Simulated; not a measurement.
# Scatterers in a linear Bi chain, part 4 of 5

Aim: how strongly do single defects scatter electrons in this chain?

DFT PBE, plane waves, PAW; relaxation of a chain's period (the session's first sound run).

So far, conductance of the junction (G₀): step 5 (transmission, 13 atoms, spin none, defect F placed at the …) 1.84.

## (7) Relaxing the junction, 12 atoms, spin collinear, defect one Bi replaced by V

This step: DFT PBE, plane waves, PAW; relaxation of a junction in a chain, ends held.

System of this step: linear Bi chain, one Bi replaced by V. The cell holds 12 atoms: 11 Bi and 1 V. Cell: a = 7.500 Å, b = 7.500 Å, c = 34.351 Å, α = 90.0°, β = 90.0°, γ = 90.0°. Regions: held atoms, 7 atoms (7 Bi); free atoms, 5 atoms (4 Bi and 1 V). Vacuum lies along a and b. The structure's axis is c.

5 atoms at the defect are free to relax, while 7 stay where the perfect chain has them, so that the ends still repeat as a lead.

input.yaml

```yaml
crystal:
  lattice:
    - [7.5, 0.0, 0.0]
    - [0.0, 7.5, 0.0]
    - [0.0, 0.0, 34.3508875023]
  atoms:
    - { symbol: Bi, position: [0.5, 0.5, 0.0] }
    - { symbol: Bi, position: [0.5, 0.5, 0.083114998] }
    - { symbol: Bi, position: [0.5, 0.5, 0.166229997] }
    - { symbol: Bi, position: [0.5, 0.5, 0.249344995] }
    - { symbol: Bi, position: [0.5, 0.5, 0.332459993] }
    - { symbol: Bi, position: [0.5, 0.5, 0.415574992] }
    - { symbol: V, position: [0.5, 0.5, 0.5], spin: 3.0 }
    - { symbol: Bi, position: [0.5, 0.5, 0.584425008] }
    - { symbol: Bi, position: [0.5, 0.5, 0.667540007] }
    - { symbol: Bi, position: [0.5, 0.5, 0.750655005] }
    - { symbol: Bi, position: [0.5, 0.5, 0.833770003] }
    - { symbol: Bi, position: [0.5, 0.5, 0.916885002] }
magnetization:
  spin_polarized: true
kpoints:
  mp_grid: { grid: [1, 1, 2] }
scf:
  occupations: { method: fermi_dirac, width: 0.05 }
hamiltonian:
  xc: pbe
relax:
  constraints: [{ sites: [0, 1, 2, 3, 9, 10, 11] }]
  f_tol: 0.03
  max_steps: 40
```

Launch:

```sh
> dft run input.yaml --threads 4 --pin off --max-ram 8192MiB --backend cpu --events-out ev --progress --plain --runs-dir out
```

Numbers of over 12 decimals in the logs are rounded to 6 here.

The log of the run:

```text
[...]
Crystal: 12 atoms, lattice volume = 1932.237 Å³
Basis set: ecut = 420 eV, 37731 PW (Γ), exchange–correlation on 108×108×480 points (8 copies of the dense FFT grid, shifted against one another)
Bands: 109, of which v1, the nominal top of the filled ones, is band 89 counted from 1 (88 counted from 0)
Symmetry: 16 space group operations
[...]
k-points: 2
[...]
Starting moments: Σ|m| = 3 μB on 1 of 12 sites
[...]
SCF iter   1: F=—  HF=-139257.544526 eV  |F-HF|=—  |Δ(HF+E_count)|=         —  Δρ=6.42e-3 (↑6.42e-3 ↓3.79e-3)  dr2=3.42e0  dr2_m=1.32e-1  M=3.470 μB ∫|m|=4.420 μB  β_m=0.30  ethr=1.89e-3  ⟨swp⟩=1.8  Hψ=2127  notcnv=0
[...]
spin=Collinear: Resta preconditioning applied to the charge; magnetization (m = ρ↑ − ρ↓) channel mixes plain (no charge-response kernel on spin).
SCF iter   2: F=—  HF=-139258.435967 eV  |F-HF|=—  |Δ(HF+E_count)|=   8.91e-1  Δρ=3.41e-3 (↑3.20e-3 ↓3.41e-3)  dr2=2.60e1  dr2_m=5.82e-3  M=3.400 μB ∫|m|=3.915 μB  β_m=0.15  ethr=1.89e-3  ⟨swp⟩=3.2  Hψ=1340  notcnv=0  defer=7  recentre
[...]
spin=Collinear: LDOS preconditioning applied to the charge; magnetization (m = ρ↑ − ρ↓) channel mixes plain (no charge-response kernel on spin).
SCF iter   3: F=—  HF=-139257.636780 eV  |F-HF|=—  |Δ(HF+E_count)|=   7.99e-1  Δρ=4.25e-3 (↑4.25e-3 ↓2.88e-3)  dr2=1.48e0  dr2_m=6.24e-2  M=3.451 μB ∫|m|=4.432 μB  β_m=0.23  ethr=1.89e-3  ⟨swp⟩=2.5  Hψ=563  notcnv=0  defer=20
[...]
SCF iter  16: F=-139257.930941 eV  HF=-139257.930942 eV  |F-HF|=6.43e-7  |Δ(HF+E_count)|=   6.95e-6  Δρ=3.35e-6 (↑3.35e-6 ↓1.61e-6)  dr2=7.50e-7  dr2_m=4.87e-8  M=4.087 μB ∫|m|=6.233 μB  ethr=1.06e-9  ⟨swp⟩=1.8  Hψ=1382  notcnv=0
SCF 1 converged in 16 iterations: F = -139257.930941 eV  dr2 = 7.50e-7
[...]
relax step   1: F+E_penalty+E_count = -139257.93094106 eV  Δ(F+E_penalty+E_count) = +0.000e0 eV  max|allowed force component| = 9.293e-1 eV/Å  Δτ_max = 0.0000 Å  (16 SCF iters, dr2 threshold 2.25e-5 eV, accepted)
[...]
Starting moments: Σ|m| = 3 μB on 1 of 12 sites; this step starts from the density that it was given
[...]
SCF iter   9: F=-139258.209548 eV  HF=-139258.209553 eV  |F-HF|=5.05e-6  |Δ(HF+E_count)|=   1.78e-6  Δρ=1.40e-5 (↑1.40e-5 ↓3.76e-6)  dr2=6.29e-6  dr2_m=1.13e-6  M=3.893 μB ∫|m|=6.599 μB  ethr=1.27e-8  ⟨swp⟩=3.0  Hψ=1377  notcnv=0
SCF 2 converged in 9 iterations: F = -139258.209548 eV  dr2 = 6.29e-6
relax step   2: F+E_penalty+E_count = -139258.20954799 eV  Δ(F+E_penalty+E_count) = -2.786e-1 eV  max|allowed force component| = 3.141e-1 eV/Å  Δτ_max = 0.1950 Å  (9 SCF iters, dr2 threshold 5.40e-5 eV, accepted)
SCF iter   1: F=—  HF=-139258.234640 eV  |F-HF|=—  |Δ(HF+E_count)|=         —  Δρ=3.76e-4 (↑3.76e-4 ↓3.76e-4)  dr2=6.42e-2  dr2_m=4.03e-4  M=3.935 μB ∫|m|=6.559 μB  β_m=0.30  ethr=1.40e-4  ⟨swp⟩=5.2  Hψ=1316  notcnv=0  defer=22
[...]
SCF iter   9: F=-139258.233972 eV  HF=-139258.233974 eV  |F-HF|=1.83e-6  |Δ(HF+E_count)|=   2.12e-7  Δρ=5.70e-6 (↑5.70e-6 ↓4.48e-7)  dr2=2.04e-6  dr2_m=1.52e-7  M=3.932 μB ∫|m|=6.654 μB  ethr=1.92e-10  ⟨swp⟩=1.8  Hψ=1263  notcnv=0
SCF 3 converged in 9 iterations: F = -139258.233972 eV  dr2 = 2.04e-6
relax step   3: F+E_penalty+E_count = -139258.23397173 eV  Δ(F+E_penalty+E_count) = -2.442e-2 eV  max|allowed force component| = 6.852e-2 eV/Å  Δτ_max = 0.0764 Å  (9 SCF iters, dr2 threshold 6.17e-6 eV, accepted)
[...]
relax step   4: F+E_penalty+E_count = -139258.23440617 eV  Δ(F+E_penalty+E_count) = -4.344e-4 eV  max|allowed force component| = 4.352e-2 eV/Å  Δτ_max = 0.0140 Å  (9 SCF iters, accepted)
SCF iter   1: F=—  HF=-139258.235297 eV  |F-HF|=—  |Δ(HF+E_count)|=         —  Δρ=4.09e-5 (↑4.09e-5 ↓3.41e-5)  dr2=2.50e-4  dr2_m=1.29e-5  M=3.927 μB ∫|m|=6.683 μB  β_m=0.65  ethr=4.44e-7  ⟨swp⟩=3.0  Hψ=972  notcnv=0  defer=25
[...]
SCF iter   8: F=-139258.234569 eV  HF=-139258.234569 eV  |F-HF|=5.82e-11  |Δ(HF+E_count)|=   1.19e-9  Δρ=2.12e-7 (↑2.12e-7 ↓1.08e-7)  dr2=8.34e-10  dr2_m=3.82e-10  M=3.928 μB ∫|m|=6.677 μB  ethr=2.06e-11  ⟨swp⟩=2.0  Hψ=1290  notcnv=0
SCF 5 converged in 8 iterations: F = -139258.234569 eV  dr2 = 8.34e-10
relax step   5: F+E_penalty+E_count = -139258.23456887 eV  Δ(F+E_penalty+E_count) = -1.627e-4 eV  max|allowed force component| = 5.934e-4 eV/Å  Δτ_max = 0.0043 Å  (8 SCF iters, accepted)
SCF converged after 8 iterations
Magnetization: 3.9280 μB (90.9640 up, 87.0360 down)
Absolute magnetization: 6.7139 μB (∫|ρ↑−ρ↓|, with the PAW one-centre terms)
[...]
Per-site moments (μB) at R_I (Å): [(0.086680, 1.177718), (-0.076281, 1.177718), (0.084386, 1.177718), (-0.102671, 1.177718), (0.111330, 1.138043), (-0.061802, 1.120914), (2.909798, 1.120914), (-0.061802, 1.120914), (0.111330, 1.138043), (-0.102671, 1.177718), (0.084386, 1.177718), (-0.076281, 1.177718)]
Free energy (F): -139258.234569 eV
[...]
Internal energy: -139258.120194 eV  (E = F + TS)
E sigma→0 (E₀):  -139258.177382 eV
Entropy (-TS):   -0.114375 eV (-9.531 meV/atom)
Fermi energy:    -1.415935 eV
[...]
--- Forces (eV/Å), atoms counted from 1 ---
  atom   1  Bi    -0.00000000     0.00000000     0.00000000
  atom   2  Bi    -0.00000000     0.00000000    -0.48827326
  atom   3  Bi    -0.00000000     0.00000000     1.08523520
  atom   4  Bi    -0.00000000    -0.00000000    -0.39853013
  atom   5  Bi    -0.00000000     0.00000000    -0.00059344
  atom   6  Bi     0.00000000     0.00000000     0.00052498
  atom   7  V      0.00000000     0.00000000     0.00000000
  atom   8  Bi     0.00000000     0.00000000    -0.00052498
  atom   9  Bi    -0.00000000    -0.00000000     0.00059344
  atom  10  Bi    -0.00000000     0.00000000     0.39853013
  atom  11  Bi    -0.00000000     0.00000000    -1.08523520
  atom  12  Bi    -0.00000000     0.00000000     0.48827326
  max |Σ_I F_I| component: 1.11e-16 eV/Å
--- Relaxed structure (5 steps of the walk, 5 accepted, 0 SCFs on fresh bases) ---
  F+E_penalty+E_count = -139258.23456887 eV   max|allowed force component| = 5.934e-4 eV/Å
  atoms:
    - { symbol: Bi, position: [0.5, 0.5, 0.0] }
    - { symbol: Bi, position: [0.5, 0.5, 0.083114998] }
    - { symbol: Bi, position: [0.5, 0.5, 0.166229997] }
    - { symbol: Bi, position: [0.5, 0.5, 0.249344995] }
    - { symbol: Bi, position: [0.5, 0.5, 0.340579] }
    - { symbol: Bi, position: [0.5, 0.5, 0.420894] }
    - { symbol: V, position: [0.5, 0.5, 0.5] }
    - { symbol: Bi, position: [0.5, 0.5, 0.579106] }
    - { symbol: Bi, position: [0.5, 0.5, 0.659421] }
    - { symbol: Bi, position: [0.5, 0.5, 0.750655005] }
    - { symbol: Bi, position: [0.5, 0.5, 0.833770] }
    - { symbol: Bi, position: [0.5, 0.5, 0.916885002] }
```

Run time: 70 s. Hardware: 4 threads of Intel Xeon Platinum 8375C at 2.90GHz (Ice Lake), shared host; peak memory 3.8 GiB; 4.3 min of CPU time.

Step by step:

| step | energy less that of the first step (eV) | largest force component (eV/Å) |
| --- | --- | --- |
| 1 | 0.0000 | 0.9293 |
| 2 | -0.2786 | 0.3141 |
| 3 | -0.3030 | 0.0685 |
| 4 | -0.3035 | 0.0435 |
| 5 | -0.3036 | 0.0006 |

The run keeps the 16 symmetry operations that it works with, so distortions that break them were not tested.

The atoms that moved most (Å):

| atom | dx | dy | dz | length |
| --- | --- | --- | --- | --- |
| Bi9 | 0.000 | 0.000 | -0.279 | 0.279 |
| Bi5 | 0.000 | 0.000 | 0.279 | 0.279 |
| Bi6 | 0.000 | 0.000 | 0.183 | 0.183 |
| Bi8 | 0.000 | 0.000 | -0.183 | 0.183 |

Final coordinates:

```cif
data_structure
_symmetry_space_group_name_H-M 'P 1'
_symmetry_Int_Tables_number 1
_cell_length_a 7.5000
_cell_length_b 7.5000
_cell_length_c 34.3509
_cell_angle_alpha 90.000
_cell_angle_beta 90.000
_cell_angle_gamma 90.000
_cell_volume 1932.24
loop_
_atom_site_label
_atom_site_type_symbol
_atom_site_fract_x
_atom_site_fract_y
_atom_site_fract_z
_atom_site_occupancy
Bi1 Bi 0.50000 0.50000 0.00000 1
Bi2 Bi 0.50000 0.50000 0.08311 1
Bi3 Bi 0.50000 0.50000 0.16623 1
Bi4 Bi 0.50000 0.50000 0.24934 1
Bi5 Bi 0.50000 0.50000 0.34058 1
Bi6 Bi 0.50000 0.50000 0.42089 1
V7 V 0.50000 0.50000 0.50000 1
Bi8 Bi 0.50000 0.50000 0.57911 1
Bi9 Bi 0.50000 0.50000 0.65942 1
Bi10 Bi 0.50000 0.50000 0.75066 1
Bi11 Bi 0.50000 0.50000 0.83377 1
Bi12 Bi 0.50000 0.50000 0.91689 1
```

Numbers from this step:

```
energy at zero smearing : -139258.1774 eV
total moment            : 3.928 μB
absolute moment         : 6.714 μB
```

Site moment by atom:

```
atom  site moment (μB)
 Bi1              0.09
 Bi2             -0.08
 Bi3              0.08
 Bi4             -0.10
 Bi5              0.11
 Bi6             -0.06
  V7              2.91
 Bi8             -0.06
 Bi9              0.11
Bi10             -0.10
Bi11              0.08
Bi12             -0.08
```

The largest force component on a free atom ends at 0.001 eV/Å, under the limit of 0.03. V ends nearest to Bi at 2.72 Å and Bi at 2.72 Å; its sphere holds +2.91 μB.

## (8) The open system, 12 atoms, spin collinear, defect one Bi replaced by V

This step: DFT PBE, plane waves, PAW; transmission of a junction in a chain.

The transmission is computed for this geometry, now with spin, unlike the transmission run before, since moments are present or seeded here.

input.yaml

```yaml
crystal:
  lattice:
    - [7.5, 0.0, 0.0]
    - [0.0, 7.5, 0.0]
    - [0.0, 0.0, 34.3508875023]
  atoms:
    - { symbol: Bi, position: [0.5, 0.5, 0.0] }
    - { symbol: Bi, position: [0.5, 0.5, 0.083114998] }
    - { symbol: Bi, position: [0.5, 0.5, 0.166229997] }
    - { symbol: Bi, position: [0.5, 0.5, 0.249344995] }
    - { symbol: Bi, position: [0.5, 0.5, 0.340578818], spin: 0.11 }
    - { symbol: Bi, position: [0.5, 0.5, 0.4208938245], spin: -0.06 }
    - { symbol: V, position: [0.5, 0.5, 0.5], spin: 2.91 }
    - { symbol: Bi, position: [0.5, 0.5, 0.5791061755], spin: -0.06 }
    - { symbol: Bi, position: [0.5, 0.5, 0.659421182], spin: 0.11 }
    - { symbol: Bi, position: [0.5, 0.5, 0.750655005] }
    - { symbol: Bi, position: [0.5, 0.5, 0.833770003] }
    - { symbol: Bi, position: [0.5, 0.5, 0.916885002] }
magnetization:
  spin_polarized: true
kpoints:
  mp_grid: { grid: [1, 1, 4] }
scf:
  occupations: { method: fermi_dirac, width: 0.05 }
hamiltonian:
  xc: pbe
output:
  transmission:
    e_range: [-2, 2]
    de: 0.035
    kmesh: [1, 1]
    reduced_basis: true
    leads: [[11, 0]]
  dos: { projected: true, e_range: [-4, 3] }
  write_potential: true
  write_density: true
  volumetric_format: npy
```

The log of the run:

```text
[...]
Crystal: 12 atoms, lattice volume = 1932.237 Å³
Basis set: ecut = 420 eV, 37731 PW (Γ)
Bands: 109, of which v1, the nominal top of the filled ones, is band 89 counted from 1 (88 counted from 0)
Symmetry: 16 space group operations
[...]
k-points: 3 of 4
[...]
Starting moments: Σ|m| = 3.25 μB on 5 of 12 sites
[...]
SCF iter  15: F=-139258.257821 eV  HF=-139258.257821 eV  |F-HF|=6.40e-10  |Δ(HF+E_count)|=   2.57e-8  Δρ=3.84e-7 (↑3.84e-7 ↓2.98e-7)  dr2=4.32e-9  dr2_m=1.25e-9  M=3.990 μB ∫|m|=6.727 μB  ethr=1.14e-11  ⟨swp⟩=9.7  Hψ=2388  notcnv=0
SCF 1 converged in 15 iterations: F = -139258.257821 eV  dr2 = 4.32e-9
[...]
transmission: 86 of 516 steps passed
transmission: 129 of 516 steps passed
[...]
transmission: 516 of 516 steps passed
Symmetry: 8 space group operations
[...]
SCF iter   4: F=—  HF=-139258.443303 eV  |F-HF|=—  |Δ(HF+E_count)|=    2.38e0  Δρ=8.60e-3 (↑8.60e-3 ↓9.85e-4)  dr2=6.65e0  dr2_m=3.06e-1  M=4.193 μB ∫|m|=7.596 μB  ethr=3.62e-6  ⟨swp⟩=1.7  Hψ=2669  notcnv=0
an SCF along what the orbitals of the run's state read of its open shells (or to have them read: on a GPU, or by another smearing), with 8 of the crystal's symmetry operations given up, reached no lower state that the run goes on to. This is no proof of a minimum
[...]
SCF iter   4: F=—  HF=-139258.254008 eV  |F-HF|=—  |Δ(HF+E_count)|=   4.52e-2  Δρ=9.81e-5 (↑9.81e-5 ↓2.02e-5)  dr2=8.52e-4  dr2_m=4.38e-5  M=3.995 μB ∫|m|=6.741 μB  ethr=5.62e-7  ⟨swp⟩=1.0  Hψ=2048  notcnv=0
[...]
SCF converged after 15 iterations
Magnetization: 3.9899 μB (90.9950 up, 87.0050 down)
Absolute magnetization: 6.7650 μB (∫|ρ↑−ρ↓|, with the PAW one-centre terms)
[...]
Per-site moments (μB) at R_I (Å): [(0.091987, 1.177718), (-0.077932, 1.177718), (0.088129, 1.177718), (-0.101854, 1.177718), (0.114933, 1.138043), (-0.060833, 1.120914), (2.903735, 1.120914), (-0.060833, 1.120914), (0.114933, 1.138043), (-0.101854, 1.177718), (0.088129, 1.177718), (-0.077932, 1.177718)]
Free energy (F): -139258.257821 eV
[...]
Internal energy: -139258.158814 eV  (E = F + TS)
E sigma→0 (E₀):  -139258.208318 eV
Entropy (-TS):   -0.099007 eV (-8.251 meV/atom)
Fermi energy:    -1.443333 eV
[...]
--- Band table (eV; the first three rows and the last of 6) ---
  k-point 0 ↑: bands = [... 85 lower, -1.9818, -1.8678, -1.7951, -1.5853, -1.4460, -1.3862, -1.3862, -1.3150, ... 16 higher]
  k-point 1 ↑: bands = [... 85 lower, -1.9089, -1.8680, -1.8372, -1.7951, -1.5294, -1.5294, -1.4460, -1.1558, ... 16 higher]
  k-point 2 ↑: bands = [... 85 lower, -1.8678, -1.8265, -1.8265, -1.7951, -1.6323, -1.6323, -1.4460, -0.9749, ... 16 higher]
  k-point 2 ↓: bands = [... 85 lower, -1.7728, -1.7728, -1.2665, -1.2665, -0.8284, -0.8284, -0.6011, -0.6011, ... 16 higher]
--- Transmission ---
  basis      : 497 plane waves across, 43 finite elements along
  points     : 1, standing for a mesh of 1 x 1
[...]
filled         : 10.6 meV over the level at which it is neutral
    channels       : 3.000000e0 up, 3.000000e0 down
[...]
junction   : crystal 0 to crystal 0, 1.43 to 32.92 Å
    transmission   : 1.779519e0 up, 1.710508e-1 down
    error estimate : 3.611515e-4 up, 2.210120e-5 down from the reduction of the transverse basis, at the most 2.671292e-3 at 1.710000 eV
    conductance    : 1.3595e14 S/m² at 300 K (1.3616e14 on every other energy)
[...]
resistance     : 3.0927e-3 Ω µm² beyond half of each lead's own
```

It took 4.4 min on 4 threads; peak memory 5 GiB; 17 min of CPU time.

This step gave:

- energy at zero smearing: -139258.2083 eV
- total moment: 3.990 μB
- absolute moment: 6.765 μB
- transmission at the energy nearest the Fermi level, spin up: 1.780
- transmission at the energy nearest the Fermi level, spin down: 0.1711
- channels at the energy nearest the Fermi level, spin up: 3
- channels at the energy nearest the Fermi level, spin down: 3
- step of the lead's Hamiltonian: 160.2 meV
- conductance of the junction: 0.9870 G₀

Transmission against energy, zero at the Fermi level:

| energy (eV) | spin up | spin down |
| --- | --- | --- |
| -2.000 | 0.588 | 0.406 |
| -1.790 | 0.493 | 0.326 |
| -1.615 | 0.430 | 0.273 |
| -1.405 | 2.06 | 0.228 |
| -1.335 | 2.32 | 0.221 |
| -1.195 | 1.62 | 0.528 |
| -0.985 | 0.650 | 0.211 |
| -0.810 | 0.520 | 0.184 |
| -0.600 | 1.06 | 0.171 |
| -0.460 | 2.26 | 0.164 |
| -0.390 | 1.69 | 0.162 |
| -0.215 | 1.19 | 0.162 |
| -0.005 | 1.78 | 0.171 |
| 0.205 | 2.38 | 0.204 |
| 0.415 | 2.42 | 0.346 |
| 0.520 | 2.44 | 0.504 |
| 0.590 | 2.43 | 0.601 |
| 0.660 | 2.38 | 0.643 |
| 0.800 | 2.13 | 0.563 |
| 1.010 | 1.77 | 0.427 |
| 1.185 | 2.01 | 0.404 |
| 1.360 | 2.83 | 0.441 |
| 1.395 | 2.73 | 0.457 |
| 1.605 | 1.60 | 0.715 |
| 1.710 | 2.89 | 1.00 |
| 1.815 | 0.950 | 0.0221 |

The open channels of the lead by energy, zero at the Fermi level:

```
energy (eV)  spin up  spin down
     -2.000        1          1
     -1.895        1          1
     -1.790        1          1
     -1.685        1          1
     -1.615        3          1
     -1.510        3          1
     -1.405        3          3
     -1.300        3          3
     -1.195        3          3
     -1.090        3          3
     -0.985        3          3
     -0.915        3          3
     -0.810        3          3
     -0.705        3          3
     -0.600        3          3
     -0.495        3          3
     -0.390        3          3
     -0.285        3          3
     -0.215        3          3
     -0.110        3          3
     -0.005        3          3
      0.100        3          3
      0.205        3          3
      0.310        3          3
      0.415        3          3
      0.485        3          3
      0.590        3          3
      0.695        3          3
      0.800        3          3
      0.905        3          3
      1.010        3          3
      1.115        3          3
      1.185        3          3
      1.290        3          3
      1.395        3          3
      1.500        3          3
      1.605        3          3
      1.710        3          3
      1.815        1          3
      1.885        1          3
```

(Part 4 of 5 ends here.)

[Logs are printed without paths, hosts, clocks, repeated set-up lines and the standing remarks that a program may print on its own settings, such as how far it seeks lower states.]

[Hosts, paths, dates, database ids (printed as entryN), source tags and the programs' standing remarks are cut or masked in the printed files.]
